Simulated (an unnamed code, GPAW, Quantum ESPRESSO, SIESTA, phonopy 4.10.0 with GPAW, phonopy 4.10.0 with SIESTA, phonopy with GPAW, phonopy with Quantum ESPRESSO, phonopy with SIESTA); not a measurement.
# WS2 (P-6m2): frozen phonons in the unit cell, part 2 of 3

Aim: the zone-centre modes of WS2 (P-6m2) from the forces on displaced atoms, in more than one program.

Quantum ESPRESSO 7.5; DFT LDA, scalar-relativistic, plane waves, JTH PAW pseudopotentials (first level; the others are named where they enter).

So far, highest optical zone-centre mode (no LO-TO term) (cm⁻¹): step 5 (force constants by phonopy, Quantum ESPRESSO LDA (own cell)) 443.

### 8. Force constants by phonopy, GPAW LDA (own cell)

Level of this step: DFT LDA, scalar-relativistic, plane waves, GPAW PAW setups (phonopy 4.10.0 with GPAW).

The input, phonons.py:

```python
import numpy as np
import phonopy

ph = phonopy.load('phonopy_disp.yaml', produce_fc=False, is_nac=False)
f = np.load('forces.npy')
ph.forces = f - f.mean(axis=1, keepdims=True)
ph.produce_force_constants()
ph.symmetrize_force_constants()
ph.run_qpoints([[0, 0, 0]])
print('THz', np.round(ph.qpoints.frequencies[0], 3))
ph.set_irreps([0, 0, 0], degeneracy_tolerance=0.05)
ph.show_irreps()
```

Started as:

```
$ python phonons.py
```

What it wrote:

```text
THz [-0.     0.     0.     8.966  8.966 10.815 10.815 12.642 13.264]

-------------------------------
  Irreducible representations
-------------------------------
q-point: [0. 0. 0.]
Point group: -6m2
Point group at q-point: -6m2

Original rotation matrices:

     1         2         3         4         5         6
 --------  --------  --------  --------  --------  --------
  1  0  0  -1  1  0   0 -1  0   1  0  0  -1  1  0   0 -1  0
  0  1  0  -1  0  0   1 -1  0   0  1  0  -1  0  0   1 -1  0
  0  0  1   0  0 -1   0  0  1   0  0 -1   0  0  1   0  0 -1

     7         8         9        10        11        12
 --------  --------  --------  --------  --------  --------
  0 -1  0   1  0  0  -1  1  0   0 -1  0   1  0  0  -1  1  0
 -1  0  0   1 -1  0   0  1  0  -1  0  0   1 -1  0   0  1  0
  0  0 -1   0  0  1   0  0 -1   0  0  1   0  0 -1   0  0  1

Transformation matrix:

 1.000  0.000  0.000
 0.000  1.000  0.000
 0.000  0.000  1.000

Rotation matrices after transformation matrix:

     E        S3        C3        sgh       C3        S3
 --------  --------  --------  --------  --------  --------
  1  0  0  -1  1  0   0 -1  0   1  0  0  -1  1  0   0 -1  0
  0  1  0  -1  0  0   1 -1  0   0  1  0  -1  0  0   1 -1  0
  0  0  1   0  0 -1   0  0  1   0  0 -1   0  0  1   0  0 -1

    C'2       sgv       C'2       sgv       C'2       sgv
 --------  --------  --------  --------  --------  --------
  0 -1  0   1  0  0  -1  1  0   0 -1  0   1  0  0  -1  1  0
 -1  0  0   1 -1  0   0  1  0  -1  0  0   1 -1  0   0  1  0
  0  0 -1   0  0  1   0  0 -1   0  0  1   0  0 -1   0  0  1

Character table:

  1 (  -0.000): Not found. Try adjusting tolerance value in IRREPS.
    ( 3,   0.0) ( 2, 180.0) ( 0,   0.0) ( 1,   0.0) ( 0,   0.0) ( 2, 180.0)
    ( 1, 180.0) ( 1,   0.0) ( 1, 180.0) ( 1,   0.0) ( 1, 180.0) ( 1,   0.0)

  4 (   8.966): E''
    ( 2,   0.0) ( 1,   0.0) ( 1, 180.0) ( 2, 180.0) ( 1, 180.0) ( 1,   0.0)
    ( 0,   0.0) ( 0,   0.0) ( 0,   0.0) ( 0,   0.0) ( 0,   0.0) ( 0,   0.0)

  6 (  10.815): E'
    ( 2,   0.0) ( 1, 180.0) ( 1, 180.0) ( 2,   0.0) ( 1, 180.0) ( 1, 180.0)
    ( 0,   0.0) ( 0,   0.0) ( 0,   0.0) ( 0,   0.0) ( 0,   0.0) ( 0,   0.0)

  8 (  12.642): A1'
    ( 1,   0.0) ( 1,   0.0) ( 1,   0.0) ( 1,   0.0) ( 1,   0.0) ( 1,   0.0)
    ( 1,   0.0) ( 1,   0.0) ( 1,   0.0) ( 1,   0.0) ( 1,   0.0) ( 1,   0.0)

  9 (  13.264): A2''
    ( 1,   0.0) ( 1, 180.0) ( 1,   0.0) ( 1, 180.0) ( 1,   0.0) ( 1, 180.0)
    ( 1, 180.0) ( 1,   0.0) ( 1, 180.0) ( 1,   0.0) ( 1, 180.0) ( 1,   0.0)
```

Worked out from the results:

- highest optical zone-centre mode (no LO-TO term): 442.4 cm⁻¹
- lowest optical zone-centre mode: 299.1 cm⁻¹

No LO-TO term; unit eigenvectors of the mass-weighted matrix. The modes at Γ (shares of kinetic energy by element, %):

```csv
mode,frequency (cm⁻¹),W %,S %
1,0.0,74,26
2,0.0,74,26
3,0.0,74,26
4,299.1,0,100
5,299.1,0,100
6,360.8,26,74
7,360.8,26,74
8,421.7,0,100
9,442.4,26,74
```

The highest optical mode goes from 443.2 cm⁻¹ in the first level to 442.4 cm⁻¹, in a cell 0.2 % smaller.

### 9. Side by side: Quantum ESPRESSO LDA JTH PAW 40 (own cell) and GPAW LDA 600 (own cell)

Modes are matched by rank at each shared wavevector, so modes of unlike symmetry can be paired where their order differs.

Worked out from the results:

| Quantity | Value |
| --- | --- |
| root-mean-square difference | 0.81 cm⁻¹ |
| largest difference | 1.07 cm⁻¹ |

Mode numbers are those of the first run; the acoustic modes at Γ are left out. Frequencies side by side, by row:

```csv
q (reciprocal lattice),mode,Quantum ESPRESSO LDA JTH PAW 40 (own cell) (cm⁻¹),GPAW LDA 600 (own cell) (cm⁻¹)
0 0 0,4,300.1,299.1
0 0 0,5,300.1,299.1
0 0 0,6,361.5,360.8
0 0 0,7,361.5,360.8
0 0 0,8,421.6,421.7
0 0 0,9,443.2,442.4
```

The largest difference on the solved modes is 1.07 cm⁻¹, 0.24 % of the first level's highest frequency.

### 10. Relaxing the atoms, SIESTA LDA DZP

The cell is kept, and the atoms are brought to rest at this level, so that the force constants belong to its own geometry. Strictly confined atomic orbitals (DZP) keep the basis small; forces then carry an error of the basis and a ripple from the real-space grid.

This step: DFT LDA, numerical atomic orbitals (DZP), PseudoDojo norm-conserving pseudopotentials converted to PSML (SIESTA 5.4.2).

The input, relax.py:

```python
import os
import numpy as np
from ase.io import read, write
from ase.units import Rydberg
from ase.calculators.siesta import Siesta
from ase.calculators.siesta.parameters import Species
from ase.constraints import FixSymmetry
from ase.optimize import BFGS

def calculator(label):
    return Siesta(label='siesta', directory=label, command='mpirun -n 2 siesta < PREFIX.fdf > PREFIX.out', xc='PW92', basis_set='DZP',
                  energy_shift=0.005 * Rydberg, mesh_cutoff=800 * Rydberg, spin='non-polarized', pseudo_path=os.path.abspath('pseudo'), symlink_pseudos=True,
                  species=[Species(symbol=e, basis_set='DZP', pseudopotential=e + '.psml') for e in ['W', 'S']],
                  fdf_arguments={'kgrid.MonkhorstPack': ['9 0 0 0.0', '0 9 0 0.0', '0 0 1 0.0'], 'SCF.DM.Tolerance': 1e-6, 'MaxSCFIterations': 200, 'SCF.MustConverge': True,
                                 'ElectronicTemperature': '0.01 eV', 'SCF.Mixer.Weight': 0.2, 'SCF.Mixer.History': 8, 'Diag.ParallelOverK': True,
                                 'Grid.CellSampling': ['0.5 0.5 0.0', '0.5 0.0 0.5', '0.0 0.5 0.5']})

atoms = read('POSCAR')
atoms.set_constraint(FixSymmetry(atoms, symprec=1e-3))
atoms.calc = calculator('relax')
opt = BFGS(atoms, trajectory='relax.traj')
if not opt.run(fmax=0.002, steps=80):
    raise RuntimeError('relaxation not converged')
print('cell', atoms.cell.cellpar().round(4), 'volume per atom', round(atoms.get_volume() / len(atoms), 4))
```

The input, POSCAR:

```
W  S 
 1.0000000000000000
     3.1258300569792912    0.0000000000000000    0.0000000000000000
    -1.5629150034896455    2.7070482516907828    0.0000000000000000
     0.0000000000000000    0.0000000000000000   20.0000000000000000
 W   S  
   1   2
Direct
  0.3333333333333334  0.6666666666666666  0.5000000000000000
  0.6666666666666666  0.3333333333333334  0.5780058000000000
  0.6666666666666666  0.3333333333333334  0.4219942000000000
```

Started as:

```
$ python relax.py
```

What it wrote:

```text
[clock times left out]
Step          Energy          fmax
BFGS:    0    -2669.187846        0.328834
BFGS:    1    -2669.190450        0.225670
BFGS:    2    -2669.192795        0.004053
BFGS:    3    -2669.192796        0.000084
cell [  3.1258   3.1258  20.      90.      90.     120.    ] volume per atom 56.4118
```

Relaxation path:

```csv
step,energy less that of the first step (eV),largest force (eV/Å)
1,0.0000,0.3288
2,-0.0026,0.2257
3,-0.0049,0.0041
4,-0.0050,0.0001
```

The atoms that moved most (Å):

```csv
atom,dx,dy,dz,length
S2,0.000,0.000,0.015,0.015
S3,0.000,0.000,-0.015,0.015
```

The relaxed structure:

```xyz
3
Lattice="3.1258 0.0000 0.0000 -1.5629 2.7070 0.0000 0.0000 0.0000 20.0000" Properties=species:S:1:pos:R:3
W     0.0000    1.8047   10.0000
S     1.5629    0.9023   11.5753
S     1.5629    0.9023    8.4247
```

Worked out from the results:

```yaml
area_per_atom: 2.821 Å²
```

The free energy falls by 1.7 meV an atom, and the optimiser's largest gradient ends at 8.4e-5 eV/Å.

### 11. Displaced cells, SIESTA LDA DZP

In this tall cell the chosen directions point almost along c, so the in-plane shifts are only some thousandths of an Å and the in-plane and shear modes carry more noise.

The input, forces.py:

```python
import os
import numpy as np
from ase.io import read, write
from ase.units import Rydberg
from ase.calculators.siesta import Siesta
from ase.calculators.siesta.parameters import Species
from glob import glob

def calculator(label):
    return Siesta(label='siesta', directory=label, command='mpirun -n 2 siesta < PREFIX.fdf > PREFIX.out', xc='PW92', basis_set='DZP',
                  energy_shift=0.005 * Rydberg, mesh_cutoff=800 * Rydberg, spin='non-polarized', pseudo_path=os.path.abspath('pseudo'), symlink_pseudos=True,
                  species=[Species(symbol=e, basis_set='DZP', pseudopotential=e + '.psml') for e in ['W', 'S']],
                  fdf_arguments={'kgrid.MonkhorstPack': ['9 0 0 0.0', '0 9 0 0.0', '0 0 1 0.0'], 'SCF.DM.Tolerance': 1e-6, 'MaxSCFIterations': 200, 'SCF.MustConverge': True,
                                 'ElectronicTemperature': '0.01 eV', 'SCF.Mixer.Weight': 0.2, 'SCF.Mixer.History': 8, 'Diag.ParallelOverK': True,
                                 'Grid.CellSampling': ['0.5 0.5 0.0', '0.5 0.0 0.5', '0.0 0.5 0.5']})

forces = []
for name in sorted(glob('POSCAR-*')):
    atoms = read(name, format='vasp')
    atoms.calc = calculator(name.replace('POSCAR', 'disp'))
    forces.append(atoms.get_forces())
    print(name, 'energy', round(atoms.get_potential_energy(), 6), 'eV  largest force', round(float(abs(forces[-1]).max()), 5), 'eV/A', flush=True)
np.save('forces.npy', np.array(forces))
```

The input, POSCAR:

```
W  S 
 1.0000000000000000
     3.1258300569792912    0.0000000000000000    0.0000000000000000
    -1.5629150034896455    2.7070482516907828    0.0000000000000000
     0.0000000000000000    0.0000000000000000   20.0000000000000000
 W   S  
   1   2
Direct
  0.3333333333333333  0.6666666666666666  0.5000000000000000
  0.6666666666666666  0.3333333333333333  0.5787639000000001
  0.6666666666666666  0.3333333333333333  0.4212361000000000
```

The input, displace.py:

```python
import phonopy
from phonopy.interface.calculator import read_crystal_structure, write_supercells_with_displacements

cell, info = read_crystal_structure('POSCAR', interface_mode='vasp')
ph = phonopy.Phonopy(cell, supercell_matrix=[1, 1, 1], primitive_matrix='P')
ph.generate_displacements(distance=0.03)
write_supercells_with_displacements('vasp', ph.supercell, ph.supercells_with_displacements)
ph.save('phonopy_disp.yaml')
print(len(ph.supercells_with_displacements), 'displaced supercells of', len(ph.supercell), 'atoms')
```

Started as:

```
$ python displace.py
$ python forces.py
```

What it wrote:

```text
POSCAR-001 energy -2669.17742 eV  largest force 1.02174 eV/A
POSCAR-002 energy -2669.184449 eV  largest force 0.54828 eV/A
POSCAR-003 energy -2669.184024 eV  largest force 0.58962 eV/A
```

Worked out from the results:

```yaml
net_force_left_over_by_displaced_cell: 2.30e-4, 4.20e-4, 2.00e-4 eV/Å
```

The largest force components lie between 0.55 and 1.0 eV/Å.

### 12. From forces to phonons, SIESTA LDA DZP

phonons.py is that of step 8.

Started as:

```
$ python phonons.py
```

What it wrote:

```text
THz [ 0.     0.     0.     8.869  8.869 10.787 10.787 12.7   13.311]

-------------------------------
  Irreducible representations
-------------------------------
q-point: [0. 0. 0.]
Point group: -6m2
Point group at q-point: -6m2

Original rotation matrices:

     1         2         3         4         5         6
 --------  --------  --------  --------  --------  --------
  1  0  0  -1  1  0   0 -1  0   1  0  0  -1  1  0   0 -1  0
  0  1  0  -1  0  0   1 -1  0   0  1  0  -1  0  0   1 -1  0
  0  0  1   0  0 -1   0  0  1   0  0 -1   0  0  1   0  0 -1

     7         8         9        10        11        12
 --------  --------  --------  --------  --------  --------
[...]
Transformation matrix:

 1.000  0.000  0.000
 0.000  1.000  0.000
 0.000  0.000  1.000

Rotation matrices after transformation matrix:

     E        S3        C3        sgh       C3        S3
 --------  --------  --------  --------  --------  --------
[...]
C'2       sgv       C'2       sgv       C'2       sgv
 --------  --------  --------  --------  --------  --------
[...]
-1  0  0   1 -1  0   0  1  0  -1  0  0   1 -1  0   0  1  0
  0  0 -1   0  0  1   0  0 -1   0  0  1   0  0 -1   0  0  1

Character table:

  1 (  -0.000): Not found. Try adjusting tolerance value in IRREPS.
    ( 3,   0.0) ( 2, 180.0) ( 0,   0.0) ( 1,   0.0) ( 0,   0.0) ( 2, 180.0)
    ( 1, 180.0) ( 1,   0.0) ( 1, 180.0) ( 1,   0.0) ( 1, 180.0) ( 1,   0.0)

  4 (   8.869): E''
    ( 2,   0.0) ( 1,   0.0) ( 1, 180.0) ( 2, 180.0) ( 1, 180.0) ( 1,   0.0)
[...]
6 (  10.787): E'
[...]
8 (  12.700): A1'
[...]
9 (  13.311): A2''
    ( 1,   0.0) ( 1, 180.0) ( 1,   0.0) ( 1, 180.0) ( 1,   0.0) ( 1, 180.0)
    ( 1, 180.0) ( 1,   0.0) ( 1, 180.0) ( 1,   0.0) ( 1, 180.0) ( 1,   0.0)
```

Numbers from this step:

- highest optical zone-centre mode (no LO-TO term): 444.0 cm⁻¹
- lowest optical zone-centre mode: 295.8 cm⁻¹

No LO-TO term; unit eigenvectors of the mass-weighted matrix. The modes at Γ (shares of kinetic energy by element, %):

```csv
mode,frequency (cm⁻¹),W %,S %
1,0.0,74,26
2,0.0,74,26
3,0.0,74,26
4,295.8,0,100
5,295.8,0,100
6,359.8,26,74
7,359.8,26,74
8,423.6,0,100
9,444.0,26,74
```

The highest optical mode goes from 443.2 cm⁻¹ in the first level to 444.0 cm⁻¹ in the same cell.

### 13. The two compared: Quantum ESPRESSO LDA JTH PAW 40 (own cell) and SIESTA LDA DZP

Modes are paired by rank here, not by symmetry.

The SIESTA run has an energy shift of 0.005 Ry.

Numbers from this step:

```yaml
root_mean_square_difference: 2.82 cm⁻¹
largest_difference: 4.32 cm⁻¹
```

Mode numbers are those of the first run; the acoustic modes at Γ are left out. Frequencies side by side, by row:

```csv
q (reciprocal lattice),mode,Quantum ESPRESSO LDA JTH PAW 40 (own cell) (cm⁻¹),SIESTA LDA DZP (cm⁻¹)
0 0 0,4,300.1,295.8
0 0 0,5,300.1,295.8
0 0 0,6,361.5,359.8
0 0 0,7,361.5,359.8
0 0 0,8,421.6,423.6
0 0 0,9,443.2,444
```

The largest difference on the solved modes is 4.3 cm⁻¹, 0.97 % of the first level's highest frequency, between 300 and 296 cm⁻¹ as paired by rank.

### 14. Relaxing the atoms, SIESTA LDA TZP

The cell is kept, and the atoms are brought to rest at this level, so that the force constants belong to its own geometry. Strictly confined atomic orbitals (TZP) keep the basis small; forces then carry an error of the basis and a ripple from the real-space grid.

This step: DFT LDA, numerical atomic orbitals (TZP), PseudoDojo norm-conserving pseudopotentials converted to PSML (SIESTA 5.4.2).

relax.py, as its differences from that of step 10:

```diff
@@ -10,5 +10,5 @@
 def calculator(label):
-    return Siesta(label='siesta', directory=label, command='mpirun -n 2 siesta < PREFIX.fdf > PREFIX.out', xc='PW92', basis_set='DZP',
-                  energy_shift=0.005 * Rydberg, mesh_cutoff=800 * Rydberg, spin='non-polarized', pseudo_path=os.path.abspath('pseudo'), symlink_pseudos=True,
-                  species=[Species(symbol=e, basis_set='DZP', pseudopotential=e + '.psml') for e in ['W', 'S']],
+    return Siesta(label='siesta', directory=label, command='mpirun -n 2 siesta < PREFIX.fdf > PREFIX.out', xc='PW92', basis_set='TZP',
+                  energy_shift=0.02 * Rydberg, mesh_cutoff=800 * Rydberg, spin='non-polarized', pseudo_path=os.path.abspath('pseudo'), symlink_pseudos=True,
+                  species=[Species(symbol=e, basis_set='TZP', pseudopotential=e + '.psml') for e in ['W', 'S']],
                   fdf_arguments={'kgrid.MonkhorstPack': ['9 0 0 0.0', '0 9 0 0.0', '0 0 1 0.0'], 'SCF.DM.Tolerance': 1e-6, 'MaxSCFIterations': 200, 'SCF.MustConverge': True,
```

The input, POSCAR:

```
W  S 
 1.0000000000000000
     3.1258300569792912    0.0000000000000000    0.0000000000000000
    -1.5629150034896455    2.7070482516907828    0.0000000000000000
     0.0000000000000000    0.0000000000000000   20.0000000000000000
 W   S  
   1   2
Direct
  0.3333333333333334  0.6666666666666666  0.5000000000000000
  0.6666666666666666  0.3333333333333334  0.5780058000000000
  0.6666666666666666  0.3333333333333334  0.4219942000000000
```

Started as:

```
$ python relax.py
```

What it wrote:

```text
[clock times left out]
Step          Energy          fmax
BFGS:    0    -2667.709339        0.049702
BFGS:    1    -2667.709399        0.034827
BFGS:    2    -2667.709456        0.001073
cell [  3.1258   3.1258  20.      90.      90.     120.    ] volume per atom 56.4118
```

No atom moved by 0.005 Å in the relaxation.

The free energy falls by 0.0 meV an atom, and the optimiser's largest gradient ends at 0.001 eV/Å.

(Part 2 of 3 ends here.)

[Host names and launcher messages were left out of these logs when they were recorded.]

[Logs are printed without paths, hosts, clocks, repeated set-up lines and the standing remarks that a program may print on its own settings, such as how far it seeks lower states.]

[Hosts, paths, dates, database ids (printed as entryN), source tags and the programs' standing remarks are cut or masked in the printed files.]
